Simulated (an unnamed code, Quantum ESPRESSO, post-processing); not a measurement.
# Thickness dependence of 1T-ZrSe2, part 6 of 9

What does each added layer of 1T-ZrSe2 bring in screening, and what does it do to the gap?

Quantum ESPRESSO 7.5; plane-wave DFT, LDA, GBRV ultrasoft pseudopotentials; geometry by the unnamed code with PAW datasets.

So far. Step 7 (Band structure, 1 layer: no field): Along this path the valence top lies at Γ and the conduction bottom at M. Step 13 (Electrostatic potential, 2 layers): The slope in the vacuum is 0.100 eV/Å for an applied 0.10 V/Å, as it should be.

## 14. Band structure, 2 layers: no field

Contents of n2.f0.bands.in:

```
&control
  prefix = 'n2.f0.bands'
  outdir = './out'
  pseudo_dir = './pseudo'
  calculation = 'bands'
  tefield = .true.
  dipfield = .true.
/
&system
  ibrav = 0
  nat = 6
  ntyp = 2
  ecutwfc = 40
  ecutrho = 200
  occupations = 'smearing'
  smearing = 'fd'
  degauss = 0.004
  edir = 3
  emaxpos = 0.97
  eopreg = 0.04
  eamp = 0.0
  nbnd = 28
/
&electrons
  conv_thr = 1e-07
  mixing_beta = 0.4
  electron_maxstep = 120
  mixing_mode = 'local-TF'
/
ATOMIC_SPECIES
  Se  78.9710  se_lda_v1.uspp.F.UPF
  Zr  91.2240  zr_lda_v1.uspp.F.UPF
CELL_PARAMETERS angstrom
  3.75343044688834 0.00000000000000 -0.00000000000000
  -1.87671522344417 3.25056611834328 0.00000000000000
  -0.00000000000000 0.00000000000000 27.22669233230000
ATOMIC_POSITIONS crystal
  Se  0.666666666667 0.333333333333 0.330355826593
  Zr  0.000000000000 0.000000000000 0.388852268111
  Se  0.333333333333 0.666666666667 0.447236557354
  Se  0.666666666667 0.333333333333 0.552763444312
  Zr  -0.000000000000 -0.000000000000 0.611147731549
  Se  0.333333333333 0.666666666667 0.669644172081
K_POINTS crystal_b
4
  0.0000000000 0.0000000000 0.0000000000 12
  0.5000000000 0.0000000000 0.0000000000 12
  0.3333333333 0.3333333333 0.0000000000 12
  0.0000000000 0.0000000000 0.0000000000 1
```

The run is started by

```console
cp -r out/n2.f0.save out/n2.f0.bands.save
cp out/n2.f0.xml out/n2.f0.bands.xml
OMP_NUM_THREADS=1 mpirun -n 4 pw.x -nk 4 -in n2.f0.bands.in > n2.f0.bands.out
```

Log:

```text
[banner, memory and clock lines left out]
Program PWSCF v.7.5 starts

          URL

     Presently no symmetry can be used with electric field

     Atomic positions and unit cell read from directory:
     ./out/n2.f0.bands.save/

     G-vector sticks info

     bravais-lattice index     =            0
     lattice parameter (alat)  =       7.0930  a.u.
     unit-cell volume          =    2241.7071 (a.u.)^3
     number of atoms/cell      =            6
     number of atomic types    =            2
     number of electrons       =        48.00
     number of Kohn-Sham states=           28
     kinetic-energy cutoff     =      40.0000  Ry
     charge density cutoff     =     200.0000  Ry
     Exchange-correlation= SLA  PZ   NOGX NOGC
                           (   1   1   0   0   0   0   0)

     celldm(1)=   7.092956  celldm(2)=   0.000000  celldm(3)=   0.000000
     celldm(4)=   0.000000  celldm(5)=   0.000000  celldm(6)=   0.000000

     crystal axes: (cart. coord. in units of alat)
               a(1) = (   1.000000   0.000000  -0.000000 )
               a(2) = (  -0.500000   0.866025   0.000000 )
               a(3) = (  -0.000000   0.000000   7.253816 )

     reciprocal axes: (cart. coord. in units 2 pi/alat)
               b(1) = (  1.000000  0.577350  0.000000 )
               b(2) = ( -0.000000  1.154701 -0.000000 )
               b(3) = (  0.000000  0.000000  0.137858 )

     PseudoPot. # 1 for Se read from file:
     ./pseudo/se_lda_v1.uspp.F.UPF
     Pseudo is Ultrasoft + core correction, Zval =  6.0
     Generated by new atomic code, or converted to UPF format
     Using radial grid of  877 points,  6 beta functions with:
                l(1) =   0
                l(2) =   0
                l(3) =   1
                l(4) =   1
                l(5) =   2
                l(6) =   2
     Q(r) pseudized with  8 coefficients,  rinner =    1.300   1.300   1.300
                                                       1.300   1.300

     PseudoPot. # 2 for Zr read from file:
     ./pseudo/zr_lda_v1.uspp.F.UPF
     Pseudo is Ultrasoft + core correction, Zval = 12.0
     Generated by new atomic code, or converted to UPF format
     Using radial grid of  887 points,  6 beta functions with:
                l(1) =   0
                l(2) =   0
                l(3) =   1
                l(4) =   1
                l(5) =   2
                l(6) =   2
     Q(r) pseudized with  6 coefficients,  rinner =    1.200   1.200   1.200
                                                       1.200   1.200

     atomic species   valence    mass     pseudopotential
     Se                6.00    78.97100     Se( 1.00)
     Zr               12.00    91.22400     Zr( 1.00)

     No symmetry found

   Cartesian axes

     site n.     atom                  positions (alat units)
         1        Se     tau(   1) = (   0.5000000   0.2886751   2.3963402  )
         2        Zr     tau(   2) = (   0.0000000   0.0000000   2.8206626  )
         3        Se     tau(   3) = (  -0.0000000   0.5773503   3.2441715  )
         4        Se     tau(   4) = (   0.5000000   0.2886751   4.0096441  )
         5        Zr     tau(   5) = (   0.0000000   0.0000000   4.4331529  )
         6        Se     tau(   6) = (  -0.0000000   0.5773503   4.8574753  )

     number of k points=    37  Fermi-Dirac smearing, width (Ry)=  0.0040
                       cart. coord. in units 2pi/alat
        k(    1) = (   0.0000000   0.0000000   0.0000000), wk =   0.0540541
        k(    2) = (   0.0416667   0.0240563   0.0000000), wk =   0.0540541
        k(    3) = (   0.0833333   0.0481125   0.0000000), wk =   0.0540541
        k(    4) = (   0.1250000   0.0721688   0.0000000), wk =   0.0540541
        k(    5) = (   0.1666667   0.0962250   0.0000000), wk =   0.0540541
        k(    6) = (   0.2083333   0.1202813   0.0000000), wk =   0.0540541
        k(    7) = (   0.2500000   0.1443376   0.0000000), wk =   0.0540541
        k(    8) = (   0.2916667   0.1683938   0.0000000), wk =   0.0540541
        k(    9) = (   0.3333333   0.1924501   0.0000000), wk =   0.0540541
        k(   10) = (   0.3750000   0.2165064   0.0000000), wk =   0.0540541
        k(   11) = (   0.4166667   0.2405626   0.0000000), wk =   0.0540541
        k(   12) = (   0.4583333   0.2646189   0.0000000), wk =   0.0540541
        k(   13) = (   0.5000000   0.2886751   0.0000000), wk =   0.0540541
        k(   14) = (   0.4861111   0.3127314   0.0000000), wk =   0.0540541
        k(   15) = (   0.4722222   0.3367877   0.0000000), wk =   0.0540541
        k(   16) = (   0.4583333   0.3608439   0.0000000), wk =   0.0540541
        k(   17) = (   0.4444444   0.3849002   0.0000000), wk =   0.0540541
        k(   18) = (   0.4305556   0.4089564   0.0000000), wk =   0.0540541
        k(   19) = (   0.4166667   0.4330127   0.0000000), wk =   0.0540541
        k(   20) = (   0.4027778   0.4570690   0.0000000), wk =   0.0540541
        k(   21) = (   0.3888889   0.4811252   0.0000000), wk =   0.0540541
        k(   22) = (   0.3750000   0.5051815   0.0000000), wk =   0.0540541
        k(   23) = (   0.3611111   0.5292377   0.0000000), wk =   0.0540541
        k(   24) = (   0.3472222   0.5532940   0.0000000), wk =   0.0540541
        k(   25) = (   0.3333333   0.5773503   0.0000000), wk =   0.0540541
        k(   26) = (   0.3055556   0.5292377   0.0000000), wk =   0.0540541
        k(   27) = (   0.2777778   0.4811252   0.0000000), wk =   0.0540541
        k(   28) = (   0.2500000   0.4330127   0.0000000), wk =   0.0540541
        k(   29) = (   0.2222222   0.3849002   0.0000000), wk =   0.0540541
        k(   30) = (   0.1944444   0.3367877   0.0000000), wk =   0.0540541
        k(   31) = (   0.1666667   0.2886751   0.0000000), wk =   0.0540541
        k(   32) = (   0.1388889   0.2405626   0.0000000), wk =   0.0540541
        k(   33) = (   0.1111111   0.1924501   0.0000000), wk =   0.0540541
        k(   34) = (   0.0833333   0.1443376   0.0000000), wk =   0.0540541
        k(   35) = (   0.0555556   0.0962250   0.0000000), wk =   0.0540541
        k(   36) = (   0.0277778   0.0481125   0.0000000), wk =   0.0540541
        k(   37) = (   0.0000000   0.0000000   0.0000000), wk =   0.0540541

     Dense  grid:   106779 G-vectors     FFT dimensions: (  32,  32, 240)

     Smooth grid:    76761 G-vectors     FFT dimensions: (  30,  30, 216)

     The potential is recalculated from file :
     ./out/n2.f0.bands.save/charge-density

     negative rho (up, down):  1.209E-01 0.000E+00

     Adding external electric field

     Computed dipole along edir(3) :
        Dipole                0.0000 Ry au,          0.0001 Debye
        Dipole field          0.0000 Ry au,

[...]
-12.1824 -12.0911 -11.7738 -11.7054  -4.5401  -4.5020  -3.4071  -3.0033
    -2.5010  -2.4126  -2.4113  -2.2683  -1.7451  -1.0482  -1.0206  -0.7905
     0.4294   0.5484   2.7641   2.7659

          k = 0.4861 0.3127 0.0000 (  9620 PWs)   bands (ev):

   -49.1007 -49.1006 -27.3060 -27.3058 -27.1708 -27.1706 -27.1469 -27.1468
   -12.1792 -12.0882 -11.7743 -11.7066  -4.5311  -4.4941  -3.4081  -3.0121
    -2.4978  -2.4118  -2.4114  -2.2696  -1.7342  -1.0857  -1.0451  -0.8452
     0.4721   0.5953   2.7608   2.7627

          k = 0.4722 0.3368 0.0000 (  9580 PWs)   bands (ev):

   -49.1006 -49.1005 -27.3044 -27.3043 -27.1705 -27.1704 -27.1499 -27.1498
   -12.1697 -12.0797 -11.7757 -11.7104  -4.5044  -4.4704  -3.4114  -3.0377
    -2.4891  -2.4103  -2.4090  -2.2718  -1.7053  -1.2320  -1.0668  -0.9889
     0.5817   0.7177   2.7520   2.7543

          k = 0.4583 0.3608 0.0000 (  9586 PWs)   bands (ev):

   -49.1005 -49.1004 -27.3018 -27.3017 -27.1701 -27.1700 -27.1548 -27.1547
   -12.1542 -12.0660 -11.7781 -11.7166  -4.4602  -4.4312  -3.4171  -3.0776
    -2.4774  -2.4046  -2.4040  -2.2710  -1.6676  -1.4378  -1.1847  -1.1008
     0.7258   0.8816   2.7398   2.7432

          k = 0.4444 0.3849 0.0000 (  9596 PWs)   bands (ev):

   -49.1003 -49.1003 -27.2982 -27.2981 -27.1696 -27.1695 -27.1614 -27.1613
   -12.1332 -12.0475 -11.7814 -11.7251  -4.3991  -4.3771  -3.4253  -3.1278
    -2.4668  -2.3984  -2.3896  -2.2648  -1.6714  -1.6323  -1.4019  -1.1509
     0.8836   1.0607   2.7257   2.7327

          k = 0.4306 0.4090 0.0000 (  9586 PWs)   bands (ev):

   -49.1001 -49.1001 -27.2937 -27.2936 -27.1695 -27.1694 -27.1690 -27.1688
   -12.1076 -12.0253 -11.7856 -11.7358  -4.3220  -4.3089  -3.4362  -3.1833
    -2.4622  -2.3985  -2.3640  -2.2524  -1.9095  -1.6513  -1.5735  -1.2184
     1.0453   1.2397   2.7086   2.7249

          k = 0.4167 0.4330 0.0000 (  9609 PWs)   bands (ev):

   -49.0999 -49.0998 -27.2883 -27.2882 -27.1789 -27.1788 -27.1683 -27.1681
   -12.0783 -12.0003 -11.7904 -11.7486  -4.2300  -4.2273  -3.4490  -3.2392
    -2.4786  -2.4220  -2.3327  -2.2339  -2.1204  -1.8275  -1.5751  -1.3029
     1.2072   1.4105   2.6850   2.7179

          k = 0.4028 0.4571 0.0000 (  9601 PWs)   bands (ev):

   -49.0997 -49.0996 -27.2821 -27.2820 -27.1891 -27.1890 -27.1676 -27.1674
   -12.0465 -11.9740 -11.7958 -11.7630  -4.1338  -4.1246  -3.4631  -3.2912
    -2.5736  -2.5008  -2.3089  -2.2258  -2.2096  -1.9560  -1.5768  -1.4025
     1.3686   1.5680   2.6519   2.6902

          k = 0.3889 0.4811 0.0000 (  9611 PWs)   bands (ev):

   -49.0995 -49.0994 -27.2751 -27.2750 -27.2000 -27.1999 -27.1669 -27.1667
   -12.0137 -11.9481 -11.8015 -11.7785  -4.0296  -4.0079  -3.4773  -3.3358
    -2.7575  -2.6468  -2.2898  -2.2141  -2.1810  -2.0055  -1.5933  -1.5136
     1.5292   1.7081   2.6082   2.6094

          k = 0.3750 0.5052 0.0000 (  9619 PWs)   bands (ev):

   -49.0993 -49.0992 -27.2676 -27.2675 -27.2111 -27.2110 -27.1663 -27.1661
   -11.9816 -11.9250 -11.8071 -11.7940  -3.9168  -3.8831  -3.4911  -3.3698
    -2.9588  -2.8279  -2.2531  -2.1771  -2.1509  -2.0033  -1.6311  -1.6225
     1.6874   1.8253   2.5091   2.5605

          k = 0.3611 0.5292 0.0000 (  9639 PWs)   bands (ev):

   -49.0991 -49.0990 -27.2594 -27.2594 -27.2220 -27.2219 -27.1658 -27.1656
   -11.9521 -11.9082 -11.8121 -11.8074  -3.7985  -3.7566  -3.5052  -3.3892
    -3.1452  -3.0112  -2.2039  -2.1408  -2.1231  -1.9785  -1.7484  -1.6582
     1.8374   1.9121   2.4166   2.5051

          k = 0.3472 0.5533 0.0000 (  9645 PWs)   bands (ev):

   -49.0990 -49.0989 -27.2509 -27.2508 -27.2324 -27.2323 -27.1654 -27.1653
   -11.9276 -11.9024 -11.8156 -11.8154  -3.6813  -3.6456  -3.5269  -3.3848
    -3.2943  -3.1739  -2.1514  -2.1128  -2.1033  -1.9472  -1.8544  -1.6899
     1.9599   1.9619   2.3551   2.4412

          k = 0.3333 0.5774 0.0000 (  9651 PWs)   bands (ev):

   -49.0990 -49.0989 -27.2422 -27.2421 -27.2418 -27.2417 -27.1653 -27.1652
   -11.9101 -11.9101 -11.8171 -11.8169  -3.5933  -3.5933  -3.5742  -3.3571
    -3.3570  -3.2661  -2.1204  -2.0995  -2.0995  -1.9190  -1.9190  -1.7033
     1.9765   2.0080   2.3729   2.3729

          k = 0.3056 0.5292 0.0000 (  9627 PWs)   bands (ev):

   -49.0991 -49.0991 -27.2573 -27.2572 -27.2236 -27.2235 -27.1659 -27.1657
   -11.9510 -11.8978 -11.8202 -11.8175  -3.7620  -3.7052  -3.5279  -3.3849
    -3.1859  -3.0396  -2.2219  -2.1524  -2.1150  -1.8885  -1.8237  -1.6469
     1.9201   1.9387   2.2439   2.5615

          k = 0.2778 0.4811 0.0000 (  9607 PWs)   bands (ev):

   -49.0997 -49.0996 -27.2659 -27.2658 -27.2051 -27.2050 -27.1676 -27.1675
   -12.0086 -11.9027 -11.8463 -11.8354  -3.8569  -3.8270  -3.5387  -3.3425
    -2.9252  -2.7375  -2.3128  -2.2267  -2.1976  -1.9038  -1.6266  -1.5113
     1.8134   1.8490   2.1384   2.4563

          k = 0.2500 0.4330 0.0000 (  9595 PWs)   bands (ev):

   -49.1007 -49.1007 -27.2664 -27.2663 -27.1878 -27.1877 -27.1701 -27.1700
   -12.0821 -11.9119 -11.8975 -11.8883  -3.8421  -3.8371  -3.5640  -3.2907
    -2.7063  -2.4591  -2.3841  -2.2435  -2.2320  -1.9689  -1.4034  -1.3308
     1.7205   1.7306   2.0450   2.3526

          k = 0.2222 0.3849 0.0000 (  9583 PWs)   bands (ev):

   -49.1022 -49.1021 -27.2585 -27.2584 -27.1793 -27.1792 -27.1663 -27.1662
   -12.1809 -11.9808 -11.9593 -11.9191  -3.7505  -3.7426  -3.5421  -3.2543
    -2.7235  -2.3545  -2.2966  -2.1563  -2.1061  -2.0144  -1.1747  -1.1190
     1.5804   1.6529   1.9507   2.2488

          k = 0.1944 0.3368 0.0000 (  9573 PWs)   bands (ev):

   -49.1040 -49.1039 -27.2426 -27.2425 -27.1838 -27.1837 -27.1523 -27.1523
   -12.3108 -12.1051 -12.0156 -11.9244  -3.7330  -3.5549  -3.3479  -3.2186
    -2.9072  -2.3700  -2.2078  -1.9965  -1.8949  -1.8801  -0.9643  -0.8857
     1.4644   1.5752   1.8678   2.1341

          k = 0.1667 0.2887 0.0000 (  9577 PWs)   bands (ev):

   -49.1061 -49.1060 -27.2204 -27.2203 -27.1906 -27.1904 -27.1389 -27.1388
   -12.4634 -12.2504 -12.0612 -11.9268  -3.7674  -3.3869  -3.2150  -3.1054
    -2.8699  -2.4866  -2.0944  -1.8826  -1.6239  -1.6143  -0.8054  -0.6471
     1.3958   1.5141   1.8135   2.0102

          k = 0.1389 0.2406 0.0000 (  9531 PWs)   bands (ev):

   -49.1082 -49.1082 -27.1980 -27.1978 -27.1940 -27.1939 -27.1273 -27.1272
   -12.6228 -12.4027 -12.0977 -11.9272  -3.8651  -3.3575  -3.2435  -2.9190
    -2.5122  -2.4754  -1.9905  -1.7958  -1.3059  -1.2801  -0.7358  -0.4332
     1.3743   1.4794   1.7851   1.8888

          k = 0.1111 0.1925 0.0000 (  9549 PWs)   bands (ev):

   -49.1104 -49.1103 -27.2052 -27.2049 -27.1663 -27.1662 -27.1178 -27.1177
   -12.7740 -12.5483 -12.1269 -11.9262  -4.0266  -3.4206  -3.1574  -2.8087
    -2.3285  -2.3010  -1.6872  -1.6025  -0.9590  -0.9118  -0.7788  -0.2837
     1.3812   1.4619   1.7369   1.7705

          k = 0.0833 0.1443 0.0000 (  9545 PWs)   bands (ev):

   -49.1122 -49.1121 -27.2116 -27.2114 -27.1405 -27.1404 -27.1104 -27.1104
   -12.9044 -12.6749 -12.1496 -11.9246  -4.1949  -3.5279  -2.9733  -2.6884
    -2.2927  -2.2759  -1.1948  -1.1784  -0.9134  -0.6029  -0.5359  -0.2264
     1.3930   1.4406   1.6164   1.6340

          k = 0.0556 0.0962 0.0000 (  9541 PWs)   bands (ev):

   -49.1137 -49.1136 -27.2167 -27.2164 -27.1195 -27.1195 -27.1052 -27.1051
   -13.0045 -12.7726 -12.1659 -11.9232  -4.3316  -3.6312  -2.7295  -2.5460
    -2.3293  -2.2953  -1.1971  -0.6878  -0.5529  -0.2697  -0.2525  -0.1747
     1.3826   1.3912   1.4395   1.4647

          k = 0.0278 0.0481 0.0000 (  9541 PWs)   bands (ev):

   -49.1146 -49.1145 -27.2200 -27.2197 -27.1059 -27.1058 -27.1021 -27.1020
   -13.0673 -12.8341 -12.1759 -11.9222  -4.4191  -3.7018  -2.4737  -2.4242
    -2.3616  -2.3231  -1.4519  -0.3853  -0.1267  -0.0566   0.0077   0.1021
     1.2692   1.2826   1.2990   1.3068

          k = 0.0000 0.0000 0.0000 (  9541 PWs)   bands (ev):

   -49.1149 -49.1148 -27.2211 -27.2208 -27.1011 -27.1011 -27.1010 -27.1010
   -13.0887 -12.8551 -12.1792 -11.9218  -4.4491  -3.7266  -2.3744  -2.3744
    -2.3351  -2.3351  -1.5923  -0.3936   0.0889   0.0889   0.2172   0.2172
     1.1950   1.1950   1.2148   1.2148

     XML data file, pseudopotentials, collected wavefunctions

```

This step gave:

* dipole along the normal: 2.08e-5 e·Å
* valence top, on the run's zero: 0.2172 eV
* conduction bottom, on the run's zero: 0.4294 eV
* gap by band count: 0.2122 eV

Band numbers count within the set of bands kept for display. The electronic bands at the labelled points (eV, zero at the highest filled level of the SCF mesh; v1 is the highest filled band, c1 the lowest empty one):

```
  point     v4     v3     v2     v1    c1    c2    c3    c4
      Γ  -0.13  -0.13   0.00   0.00  0.98  0.98  1.00  1.00
halfway  -1.14  -1.13  -0.97  -0.69  0.65  0.70  2.09  2.15
      M  -1.96  -1.27  -1.24  -1.01  0.21  0.33  2.55  2.55
halfway  -2.34  -2.04  -1.79  -1.52  0.99  1.19  2.47  2.50
      K  -2.32  -2.14  -2.14  -1.92  1.76  1.79  2.16  2.16
halfway  -1.84  -1.83  -1.02  -0.86  1.18  1.30  1.60  1.79
      Γ  -0.13  -0.13   0.00   0.00  0.98  0.98  1.00  1.00
```

Along this path the valence top lies at Γ and the conduction bottom at M.

## 15. Polarisability from the dipole between 0 and 0.1 V/A, 2 layers

Read from the output:

| Item | Value |
| --- | --- |
| polarisability a cell | 10.73 Å³ |
| sheet polarisability 4πα/A | 11.05 Å |

The change of the potential energy, second field less first by z:

```
z (Å)  change of the potential energy, second field less first (eV)
    0                                                        -0.404
    1                                                        -0.708
    2                                                        -0.608
    3                                                        -0.508
    4                                                        -0.408
    5                                                        -0.308
    6                                                        -0.208
    7                                                        -0.113
    8                                                       -0.0406
    9                                                       -0.0185
   10                                                       -0.0167
   11                                                       -0.0128
   12                                                       -0.0100
   13                                                      -0.00695
   14                                                       0.00479
   15                                                       0.00955
   16                                                        0.0118
   17                                                        0.0165
   18                                                        0.0168
   19                                                        0.0317
   20                                                        0.0936
   21                                                         0.187
   22                                                         0.287
   23                                                         0.386
   24                                                         0.486
   25                                                         0.586
   26                                                         0.686
   27                                                       -0.0898
```

(Part 6 of 9 ends here.)

[Logs are printed without paths, hosts, clocks, repeated set-up lines and the standing remarks that a program may print on its own settings, such as how far it seeks lower states.]

[Hosts, paths, dates, database ids (printed as entryN), source tags and the programs' standing remarks are cut or masked in the printed files.]

[Maps of the electrostatic potential energy from the unnamed code leave out the sawtooth potential of an applied field or a dipole correction, so their vacuum need not be flat; planar profiles and work functions include it.]
